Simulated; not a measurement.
# Simulated STM of WGe2P4, 2 layers, AA', part 2 of 4

Aim: Tersoff-Hamann images and vacuum spectra of WGe2P4, 2 layers, AA'.

Plane-wave DFT, PBE-D3(BJ), built-in PAW (the session's first sound run).

So far. Step 2 (Relaxing the slab): The lattice constant a goes from 3.580 to 3.495 Å.

### 3. Band densities for the images

This step: plane-wave DFT, PBE-D3(BJ), built-in PAW; Tersoff-Hamann images.

In the Tersoff-Hamann model the current follows the density of the states between the Fermi level and the bias, at the tip's place. That density is a faint tail, so the mesh is dense, empty bands are added and converged tightly, and narrow windows give the spectrum.

The cell differs from the one that the last finished run ended in (c 72.396 → 39.260 Å).

input.yaml

```yaml
crystal:
  lattice:
    - [3.4947866438, 0.0, 0.0]
    - [-1.7473933219, 3.0265740144, 0.0]
    - [0.0, 0.0, 39.2600688416]
  atoms:
    - { symbol: P, position: [0.0, 0.0, 0.2165049693] }
    - { symbol: Ge, position: [0.3333333333, 0.6666666667, 0.2447943469] }
    - { symbol: P, position: [0.3333333333, 0.6666666667, 0.3038977202] }
    - { symbol: W, position: [0.0, 0.0, 0.3394740539] }
    - { symbol: P, position: [0.3333333333, 0.6666666667, 0.3750540834] }
    - { symbol: Ge, position: [0.3333333333, 0.6666666667, 0.4341024257] }
    - { symbol: P, position: [0.0, 0.0, 0.4623625112] }
    - { symbol: P, position: [0.3333333333, 0.6666666667, 0.5376374888] }
    - { symbol: Ge, position: [0.0, 0.0, 0.5658975743] }
    - { symbol: P, position: [0.0, 0.0, 0.6249459166] }
    - { symbol: W, position: [0.3333333333, 0.6666666667, 0.6605259461] }
    - { symbol: P, position: [0.0, 0.0, 0.6961022798] }
    - { symbol: Ge, position: [0.0, 0.0, 0.7552056531] }
    - { symbol: P, position: [0.3333333333, 0.6666666667, 0.7834950307] }
kpoints:
  mp_grid: { grid: [18, 18, 1] }
hamiltonian:
  xc: pbe
  dispersion: d3bj
scf:
  occupations: { method: fermi_dirac, width: 0.05 }
  convergence: { dr2_threshold: 1.0e-09 }
  n_extra_bands: 22
efield:
  axis: 3
  dipole_correction: true
  ramp_position: 0.97
  ramp_width: 0.06
output:
  band_densities:
    - { e_range: [-0.8, 0] }
    - { e_range: [-2.0, 0] }
    - { e_range: [-3.0, 0] }
    - { e_range: [0, 0.8] }
    - { e_range: [0, 2.0] }
    - { e_range: [0, 3.0] }
    - { e_range: [-3.0, -2.8] }
    - { e_range: [-2.8, -2.6] }
    - { e_range: [-2.6, -2.4] }
    - { e_range: [-2.4, -2.2] }
    - { e_range: [-2.2, -2.0] }
    - { e_range: [-2.0, -1.8] }
    - { e_range: [-1.8, -1.6] }
    - { e_range: [-1.6, -1.4] }
    - { e_range: [-1.4, -1.2] }
    - { e_range: [-1.2, -1.0] }
    - { e_range: [-1.0, -0.8] }
    - { e_range: [-0.8, -0.6] }
    - { e_range: [-0.6, -0.4] }
    - { e_range: [-0.4, -0.2] }
    - { e_range: [-0.2, 0.0] }
    - { e_range: [0.0, 0.2] }
    - { e_range: [0.2, 0.4] }
    - { e_range: [0.4, 0.6] }
    - { e_range: [0.6, 0.8] }
    - { e_range: [0.8, 1.0] }
    - { e_range: [1.0, 1.2] }
    - { e_range: [1.2, 1.4] }
    - { e_range: [1.4, 1.6] }
    - { e_range: [1.6, 1.8] }
    - { e_range: [1.8, 2.0] }
    - { e_range: [2.0, 2.2] }
    - { e_range: [2.2, 2.4] }
    - { e_range: [2.4, 2.6] }
    - { e_range: [2.6, 2.8] }
    - { e_range: [2.8, 3.0] }
  band_residual_tolerance: 0.0001
  dos: { projected: true, e_range: [-5, 4] }
  write_potential: true
  write_density: true
  volumetric_format: npy
```

Command:

```
$ dft run input.yaml --threads 4 --pin off --max-ram 6144MiB --backend cpu --events-out ev --progress --plain --runs-dir out
```

Numbers of over 12 decimals in the logs are rounded to 6 here.

The log of the run:

```text
[...]
Crystal: 14 atoms, lattice volume = 415.263 Å³
Basis set: ecut = 420 eV, 8081 PW (Γ)
Bands: 84, of which v1, the nominal top of the filled ones, is band 62 counted from 1 (61 counted from 0)
Symmetry: 6 space group operations
k-points: 37 of 324 (time reversal used)
[...]
SCF iter   1: F=—  HF=-44001.981570 eV  |F-HF|=—  |Δ(HF+E_count)|=         —  Δρ=4.57e-3  dr2=7.22e-1  ethr=1.77e-3  p=0.000 e·Å  D=2.72e-14 V/Å  ΔV_dip=-0.00 eV  dr2_dipole=2.53e-7  V_vac-E_F(+/−)=5.14/5.14 eV  ⟨swp⟩=8.7  Hψ=15594  notcnv=0  defer=143
efield: sawtooth ramp at fractional position 0.9700 (set: `efield.ramp_position`, or a place that a band, a saddle search or an elastic batch's reference lends), width 0.0600; the density the first Hamiltonian is built on has a dipole p = 0.000 e·Å; the dipole correction subtracts the counter field D = 2.72e-14 V/Å, which shifts the + side's vacuum level by -0.00 eV against the − side's; the planar-averaged density in the ramp window peaks in size at 2.6e-5 e/Å³
[...]
SCF iter   2: F=—  HF=-44004.314728 eV  |F-HF|=—  |Δ(HF+E_count)|=    2.33e0  Δρ=2.17e-2  dr2=4.19e1  ethr=5.82e-4  p=-0.000 e·Å  D=-1.18e-4 V/Å  ΔV_dip=0.00 eV  dr2_dipole=4.75e-4  V_vac-E_F(+/−)=2.50/2.49 eV  ⟨swp⟩=5.3  Hψ=6448  notcnv=0  defer=502  recentre
[...]
SCF iter  14: F=-44001.915998 eV  HF=-44001.915998 eV  |F-HF|=4.44e-10  |Δ(HF+E_count)|=   2.39e-9  Δρ=3.42e-7  dr2=7.41e-10  ethr=1.00e-12  p=0.000 e·Å  D=8.03e-7 V/Å  ΔV_dip=-0.00 eV  dr2_dipole=9.95e-11  V_vac-E_F(+/−)=4.85/4.85 eV  ⟨swp⟩=14.8  Hψ=16949  notcnv=0
SCF 1 converged in 14 iterations: F = -44001.915998 eV  dr2 = 7.41e-10
[...]
SCF converged after 14 iterations
Free energy (F): -44001.915998 eV
[...]
Internal energy: -44001.915388 eV  (E = F + TS)
E sigma→0 (E₀):  -44001.915693 eV
Entropy (-TS):   -0.000610 eV (-0.044 meV/atom)
Fermi energy:    4.593277 eV
Dipole field:    D = -0.000009 V/Å  (p = -0.000020 e·Å, saw-weighted, corrected)
Work function:   Φ+ = 4.8540 eV   Φ− = 4.8536 eV
Levels:          The Fermi level and band energies are counted from a zero that moves with the ramp; work functions are not
[...]
--- Band table (eV; the first three rows and the last of 37) ---
  k-point 0: bands = [... 58 lower, 3.7899, 3.7899, 3.8735, 4.4360, 6.9662, 6.9662, 6.9720, 6.9720, ... 18 higher]
  k-point 1: bands = [... 58 lower, 3.6631, 3.6973, 3.9297, 4.3972, 6.8379, 6.8703, 7.0554, 7.0585, ... 18 higher]
  k-point 2: bands = [... 58 lower, 3.4576, 3.4905, 3.8985, 4.2485, 6.5571, 6.6324, 6.6633, 6.8969, ... 18 higher]
  k-point 36: bands = [... 58 lower, 3.0157, 3.0157, 4.0630, 4.0856, 4.7741, 4.7741, 5.4168, 5.4168, ... 18 higher]
--- Band densities, each state counted as filled ---
  window                                       electrons  max residual (eV)  cut levels
  e_range: [-0.8, 0]                            0.629630             2.9e-6           0
  e_range: [-2, 0]                              9.222222             3.3e-6           0
  e_range: [-3, 0]                             22.024691             3.3e-6           0
  e_range: [0, 0.8]                             1.524691             3.8e-5           0
  e_range: [0, 2]                              10.790123             3.8e-5           0
  e_range: [0, 3]                              20.567901             3.8e-5           0
  e_range: [-3, -2.8]                           2.851852             2.6e-6           0
  e_range: [-2.8, -2.6]                         2.314815             2.7e-6           0
  e_range: [-2.6, -2.4]                         2.648148             2.3e-6           0
  e_range: [-2.4, -2.2]                         2.395062             3.0e-6           0
  e_range: [-2.2, -2]                           2.592593             2.8e-6           0
  e_range: [-2, -1.8]                           1.808642             2.5e-6           0
  e_range: [-1.8, -1.6]                         1.407407             3.0e-6           0
  e_range: [-1.6, -1.4]                         1.950617             2.5e-6           0
  e_range: [-1.4, -1.2]                         1.407407             3.3e-6           0
  e_range: [-1.2, -1]                           1.302469             3.1e-6           0
  e_range: [-1, -0.8]                           0.716049             2.8e-6           0
  e_range: [-0.8, -0.6]                         0.413580             2.9e-6           0
  e_range: [-0.6, -0.4]                         0.098765             2.9e-6           0
  e_range: [-0.4, -0.2]                         0.074074             2.7e-6           0
  e_range: [-0.2, 0]                            0.043210             2.9e-6           0
  e_range: [0, 0.2]                             0.024691             1.5e-5           0
  e_range: [0.2, 0.4]                           0.185185             1.6e-5           0
  e_range: [0.4, 0.6]                           0.555556             3.8e-5           0
  e_range: [0.6, 0.8]                           0.759259             3.8e-5           0
  e_range: [0.8, 1]                             0.876543             2.8e-5           0
  e_range: [1, 1.2]                             0.901235             2.2e-5           0
  e_range: [1.2, 1.4]                           1.833333             3.5e-5           0
  e_range: [1.4, 1.6]                           1.604938             2.6e-5           0
  e_range: [1.6, 1.8]                           2.074074             3.2e-5           0
  e_range: [1.8, 2]                             1.975309             3.5e-5           0
  e_range: [2, 2.2]                             1.876543             3.0e-5           0
  e_range: [2.2, 2.4]                           2.055556             3.4e-5           0
  e_range: [2.4, 2.6]                           2.555556             3.5e-5           0
  e_range: [2.6, 2.8]                           2.179012             3.5e-5           0
  e_range: [2.8, 3]                             1.111111             3.4e-5           0
```

It took 76 s on 4 threads of Arm Neoverse V1, shared host; peak memory 1.9 GiB.

This step gave:

```
energy at zero smearing  : -44001.9157 eV
dipole along the normal  : -1.95e-5 e·Å
decay constant at -0.8 V : 1.165 Å⁻¹
decay constant at -2 V   : 1.293 Å⁻¹
decay constant at -3 V   : 1.395 Å⁻¹
decay constant at +0.8 V : 1.442 Å⁻¹
decay constant at +2 V   : 1.009 Å⁻¹
decay constant at +3 V   : 0.9551 Å⁻¹
```

Tip height over the top atom over a1 and a2. Constant current at the density 3.804e-05 e/Å^3, sample bias +0.8 V.

Ten even steps from '0' (2.437 Å) to '9' (2.529 Å):
```
001234567899998765432100
012345678999998765432100
123456789999998765432111
234567899999998765432212
345678999999998765433223
556789999999998765543334
667899999999998766544445
778999999999998776555556
889999999999998876655667
899999999999998876666678
999999999999998877667788
999999999999988777777788
999999999999888777777888
888888888888887777777888
877777777888777777777788
766666667777777777777777
655555566667777777777666
544444555666777777766655
333333445566777777665544
222223345567777777655433
111122345667788776654322
000112345678888876543211
000123456788888876543210
000123567889998876532100
```
Columns: a1 from 0 to 0.958; rows upwards: a2 from 0 to 0.958.

Tip height over the top atom over a1 and a2. Constant current at the density 4.865e-05 e/Å^3, sample bias +2 V.

Ten even steps from '0' (3.963 Å) to '9' (4.017 Å):
```
001224567888888765422100
011235677889887765321100
122345678899887654322111
223456788999887654322111
345567889999887655432222
456678899999887665443334
567788999999887765554455
677889999999887766655566
788899999999888777666677
888999999999888877777778
889999999999888888888888
988888888888999999999999
888888888888999999999999
887777777888999999999998
777666677788999999999988
666555666778999999999877
555445556778999999998776
443334456678999999987665
322223455678999999876554
221222345678999998765432
111112345678999987654321
000112356778999877653211
000112456788998876542110
000123456788988765432100
```
Columns: a1 from 0 to 0.958; rows upwards: a2 from 0 to 0.958.

Tip height over the top atom over a1 and a2. Constant current at the density 1.839e-03 e/Å^3, sample bias +3 V.

Ten even steps from '_' (2.44 Å) to '@' (2.54 Å):
```
____..::--==++****####%%%%####****++==--::..____
__..::--==++**####%%%%%%%%%%####**++==--::..____
..::--==++**##%%%%%%@@@@%%%%%%##**++==--::..____
::--==++**##%%%%@@@@@@@@@@%%%%##**++==--::......
--==++**##%%%%@@@@@@@@@@@@%%%%##**++==--::::::::
==++**##%%%%@@@@@@@@@@@@@@%%%%##**++==--::::::--
++**##%%%%@@@@@@@@@@@@@@@@%%%%##**++==--::::--==
++**##%%@@@@@@@@@@@@@@@@@@%%##**++++==------==++
**##%%%%@@@@@@@@@@@@@@@@%%%%##**++==--------==++
####%%@@@@@@@@@@@@@@@@@@%%####**++==------==++**
##%%%%@@@@@@@@@@@@@@@@%%%%##**++==--------==++**
##%%%%%%@@@@@@@@@@%%%%%%##**++====------====++**
####%%%%%%%%%%%%%%%%####**++++==--------==++++**
######%%%%%%%%%%######**++++==----::----==++++**
****############******++====----::::----====++**
++**************++++++====----::::::----====++++
++++++++++++++++++====------::::::::------====++
==================--------------------------====
------------------------------------------------
::::::::::::::::--------==========--------::::::
..........::::::----======++++======----::::::..
________..::::--====++++++++++++++====--::::..__
________..::--==++++************++++==--::..____
______..::--==++++**##########**++++==--::..____
```
Columns: a1 from 0 to 0.958; rows upwards: a2 from 0 to 0.958.

Tip height over the top atom over a1 and a2. Constant current at the density 1.645e-05 e/Å^3, sample bias -3 V.

Ten even steps from '0' (3.91 Å) to '9' (4.11 Å):
```
000123445566665544321000
001234556677766554321000
012345667788776654321000
123456778888877654321101
234567889999887654321111
345678899999887654321112
345678999999876543221122
456789999999876543211123
456789999998765432211223
567889999988765432111234
567889999887654321111234
567788888776543211111234
566778877665432111111234
556677766554322100012234
455666655443211000011234
445555544332110000011233
344444433221110000111223
333333322211110001111222
222222221111111111111122
111111111111112111111111
000011111222222222211111
000001122233333332221100
000011223344444433221100
000012334455555443321000
```
Columns: a1 from 0 to 0.958; rows upwards: a2 from 0 to 0.958.

Density over a1 and a2. Constant height 4 Å over the top atom, sample bias -2 V.

Values in units of 1e-5 e/Å³, 12 rows by 16 columns, each cell a mean:
```
0.8 0.8 0.8 0.9 0.9 0.9 1.0 1.0 1.0 1.0 0.9 0.9 0.8 0.8 0.8 0.8
0.8 0.8 0.9 0.9 1.0 1.0 1.1 1.1 1.0 1.0 1.0 0.9 0.9 0.8 0.8 0.8
0.8 0.9 1.0 1.0 1.1 1.1 1.1 1.1 1.1 1.0 1.0 0.9 0.8 0.8 0.8 0.8
0.9 1.0 1.0 1.1 1.1 1.1 1.1 1.1 1.1 1.0 0.9 0.9 0.8 0.8 0.8 0.8
0.9 1.0 1.1 1.1 1.1 1.1 1.1 1.1 1.0 1.0 0.9 0.8 0.8 0.8 0.8 0.9
1.0 1.0 1.1 1.1 1.1 1.1 1.1 1.0 0.9 0.9 0.8 0.8 0.8 0.8 0.8 0.9
0.9 1.0 1.0 1.0 1.0 1.0 1.0 0.9 0.9 0.8 0.8 0.8 0.8 0.8 0.8 0.9
0.9 0.9 1.0 1.0 0.9 0.9 0.9 0.9 0.8 0.8 0.8 0.8 0.8 0.8 0.8 0.9
0.9 0.9 0.9 0.9 0.9 0.8 0.8 0.8 0.8 0.8 0.8 0.8 0.8 0.8 0.8 0.8
0.8 0.8 0.8 0.8 0.8 0.8 0.8 0.8 0.8 0.8 0.8 0.8 0.8 0.8 0.8 0.8
0.8 0.8 0.8 0.8 0.8 0.8 0.8 0.8 0.9 0.9 0.8 0.8 0.8 0.8 0.8 0.8
0.8 0.8 0.8 0.8 0.8 0.9 0.9 0.9 0.9 0.9 0.9 0.9 0.8 0.8 0.8 0.8
```
Columns: a1 from 0 to 0.958; rows upwards: a2 from 0 to 0.958.

Local density of states 4 A over the top atom against energy, zero at the Fermi level of the run, which the smearing sets inside the gap; values in e/(Å³ eV):

| energy (eV) | mean over the cell | over P (atom 14) | over Ge (atom 13) |
| --- | --- | --- | --- |
| -2.90 | 7.6e-6 | 9.8e-6 | 6.5e-6 |
| -2.70 | 4.2e-6 | 6.0e-6 | 3.3e-6 |
| -2.30 | 8.0e-6 | 1.3e-5 | 5.1e-6 |
| -2.10 | 9.2e-6 | 1.6e-5 | 5.9e-6 |
| -1.70 | 4.4e-6 | 7.2e-6 | 3.1e-6 |
| -1.50 | 6.0e-6 | 8.3e-6 | 4.8e-6 |
| -1.30 | 6.0e-6 | 7.2e-6 | 5.4e-6 |
| -0.90 | 2.2e-6 | 2.7e-6 | 1.9e-6 |
| -0.70 | 7.4e-6 | 8.3e-6 | 6.9e-6 |
| -0.50 | 3.5e-7 | 4.0e-7 | 3.2e-7 |
| -0.10 | 5.8e-7 | 6.3e-7 | 5.6e-7 |
| 0.10 | 5.7e-9 | 1.7e-8 | 2.3e-10 |
| 0.50 | 7.6e-7 | 4.5e-7 | 8.6e-7 |
| 0.70 | 1.7e-6 | 1.6e-6 | 1.1e-6 |
| 0.90 | 3.9e-6 | 3.3e-6 | 3.2e-6 |
| 1.30 | 2.1e-5 | 2.4e-5 | 1.7e-5 |
| 1.50 | 3.5e-5 | 3.7e-5 | 3.1e-5 |
| 1.70 | 8.0e-5 | 8.1e-5 | 7.7e-5 |
| 2.10 | 5.8e-5 | 5.8e-5 | 5.7e-5 |
| 2.30 | 4.6e-5 | 4.3e-5 | 5.2e-5 |
| 2.70 | 3.4e-5 | 3.3e-5 | 3.7e-5 |
| 2.90 | 5.7e-5 | 5.4e-5 | 5.9e-5 |

States from -3 to 0 eV. The planar mean of the window's density by height over the top atom:

| height over the top atom (Å) | planar mean of the window's density (e/Å³) |
| --- | --- |
| 1.50 | 0.0171 |
| 1.75 | 0.00877 |
| 2.00 | 0.00441 |
| 2.25 | 0.00221 |
| 2.50 | 0.00110 |
| 2.75 | 5.5e-4 |
| 3.00 | 2.7e-4 |
| 3.25 | 1.3e-4 |
| 3.50 | 6.7e-5 |
| 3.75 | 3.3e-5 |
| 4.00 | 1.6e-5 |
| 4.25 | 8.2e-6 |
| 4.50 | 4.1e-6 |
| 4.75 | 2.0e-6 |
| 5.00 | 1.0e-6 |
| 5.25 | 5.2e-7 |
| 5.50 | 2.6e-7 |
| 5.75 | 1.3e-7 |
| 6.00 | 6.8e-8 |
| 6.25 | 3.5e-8 |
| 6.50 | 1.8e-8 |
| 6.75 | 9.2e-9 |

Projected DOS per atom over height of the atomic layer and energy from the Fermi level. Layers: P Ge P W P Ge P P Ge P W P Ge P from below.

Values in states/eV, 22 rows by 14 columns, each cell a mean:
```
0.41 0.62 0.45 0.75 0.43 0.52 0.35 0.35 0.52 0.43 0.75 0.45 0.62 0.41
0.37 0.44 0.41 0.80 0.42 0.50 0.36 0.36 0.50 0.42 0.80 0.41 0.44 0.37
0.42 0.45 0.30 0.56 0.31 0.47 0.43 0.43 0.47 0.31 0.56 0.30 0.45 0.42
0.74 0.78 0.61 1.10 0.63 0.76 0.70 0.70 0.76 0.63 1.10 0.61 0.78 0.74
0.55 0.56 0.53 1.27 0.55 0.57 0.58 0.58 0.57 0.55 1.27 0.53 0.56 0.55
0.55 0.55 0.44 1.35 0.38 0.46 0.45 0.45 0.46 0.38 1.35 0.44 0.55 0.55
0.34 0.28 0.27 1.79 0.25 0.34 0.36 0.36 0.34 0.25 1.79 0.27 0.28 0.34
0.20 0.21 0.15 0.81 0.15 0.21 0.18 0.18 0.21 0.15 0.81 0.15 0.21 0.20
0.07 0.10 0.07 0.66 0.11 0.16 0.13 0.13 0.16 0.11 0.66 0.07 0.10 0.07
0.00 0.00 0.00 0.08 0.00 0.00 0.00 0.00 0.00 0.00 0.08 0.00 0.00 0.00
0.01 0.00 0.00 0.09 0.03 0.01 0.05 0.05 0.01 0.03 0.09 0.00 0.00 0.01
0.10 0.04 0.06 0.66 0.07 0.04 0.11 0.11 0.04 0.07 0.66 0.06 0.04 0.10
0.39 0.17 0.25 1.43 0.24 0.16 0.37 0.37 0.16 0.24 1.43 0.25 0.17 0.39
0.61 0.22 0.50 1.21 0.53 0.26 0.82 0.82 0.26 0.53 1.21 0.50 0.22 0.61
1.10 0.31 0.67 0.86 0.61 0.33 0.90 0.90 0.33 0.61 0.86 0.67 0.31 1.10
1.43 0.40 0.98 1.19 0.95 0.38 1.01 1.01 0.38 0.95 1.19 0.98 0.40 1.43
1.10 0.51 1.03 1.15 0.99 0.48 0.96 0.96 0.48 0.99 1.15 1.03 0.51 1.10
0.70 0.43 0.77 0.96 0.79 0.41 0.76 0.76 0.41 0.79 0.96 0.77 0.43 0.70
0.54 0.40 0.58 0.91 0.65 0.39 0.68 0.68 0.39 0.65 0.91 0.58 0.40 0.54
0.46 0.42 0.50 0.75 0.49 0.43 0.53 0.53 0.43 0.49 0.75 0.50 0.42 0.46
0.42 0.34 0.34 0.58 0.35 0.32 0.45 0.45 0.32 0.35 0.58 0.34 0.34 0.42
0.41 0.42 0.60 0.76 0.58 0.40 0.44 0.44 0.40 0.58 0.76 0.60 0.42 0.41
```
Columns: height of the atomic layer (Å) from 8.5 to 30.8 (not evenly spaced); rows upwards: energy from the Fermi level (eV) from -4.97 to 3.92.

Band density in the ca plane at fractional y = 0.667, with atoms of Ge and P and W within 0.2 Å of it.

Ten steps, logarithmic in the rise over the least value, from '0' (0.000 Å⁻³) to '9' (0.063 Å⁻³), each cell a mean:
```
22123210010011112222222343211111110010000000
22123310000011112222111233111112210000000000
22122210111112111222232454222111100011011000
12111101343223210112444676444210000122222100
12200013565234310013577687775310001232243210
43200014675144320014689878986420001331244310
22200013565144310013679777986410001231244210
12100012454233210013465686554310000222233210
22112111232122111112333565333211100111111100
```
Columns run along c (16.0 Å, from fractional 0.44 to 0.85 of the cell), rows up along a (3.5 Å). Atoms in or near the plane, at fractional coordinates: P at (0.54, 0.33), W at (0.66, 0.33), P at (0.78, 0.33).

Band density in the ca plane at fractional y = 0.667, with atoms of Ge and P and W within 0.2 Å of it.

Ten steps, logarithmic in the rise over the least value, from '0' (0.00 Å⁻³) to '9' (0.15 Å⁻³), each cell a mean:
```
00000124566666533345666898666543346667765433
00000124566666432235566898665432345667775422
00000123566676543445667898776544456676665434
00000113445676666667787777787766666776554457
00000011234565567787787666787887766665433479
00000011123557768887456435654898767654312589
00000011123556668887676546776888766655322579
00000012345666666777887777788777666666543468
00000123456676654556777887777655556776654446
```
Columns run along c (16.0 Å, from fractional 0.12 to 0.53 of the cell), rows up along a (3.5 Å). Atoms in or near the plane, at fractional coordinates: Ge at (0.24, 0.33), P at (0.30, 0.33), P at (0.38, 0.33), Ge at (0.43, 0.33).

Band density in the ca plane at fractional y = 0.667, with atoms of Ge and P and W within 0.2 Å of it.

Ten steps, logarithmic in the rise over the least value, from '0' (0.00 Å⁻³) to '9' (0.22 Å⁻³), each cell a mean:
```
00000000000000124678888775445678899887765456
00000000000000124678887765445677899877654445
00000000000000124577888876556788889888875556
00000000000000113456778877678899988899987677
00000000000000012345567777889999876799998877
00000000000000011234566887899857765676589887
00000000000000012234566777899888866788899887
00000000000000012455678777778999987899998777
00000000000000123567788876667899888889876667
```
Columns run along c (16.0 Å, from fractional 0.03 to 0.43 of the cell), rows up along a (3.5 Å). Atoms in or near the plane, at fractional coordinates: Ge at (0.24, 0.33), P at (0.30, 0.33), P at (0.38, 0.33), Ge at (0.43, 0.33).

Over the biases and setpoints the corrugation runs from 0.0065 to 0.60 Å.

(Part 2 of 4 ends here.)

[Logs are printed without paths, hosts, clocks, repeated set-up lines and the standing remarks that a program may print on its own settings, such as how far it seeks lower states.]

[Hosts, paths, dates, database ids (printed as entryN), source tags and the programs' standing remarks are cut or masked in the printed files.]
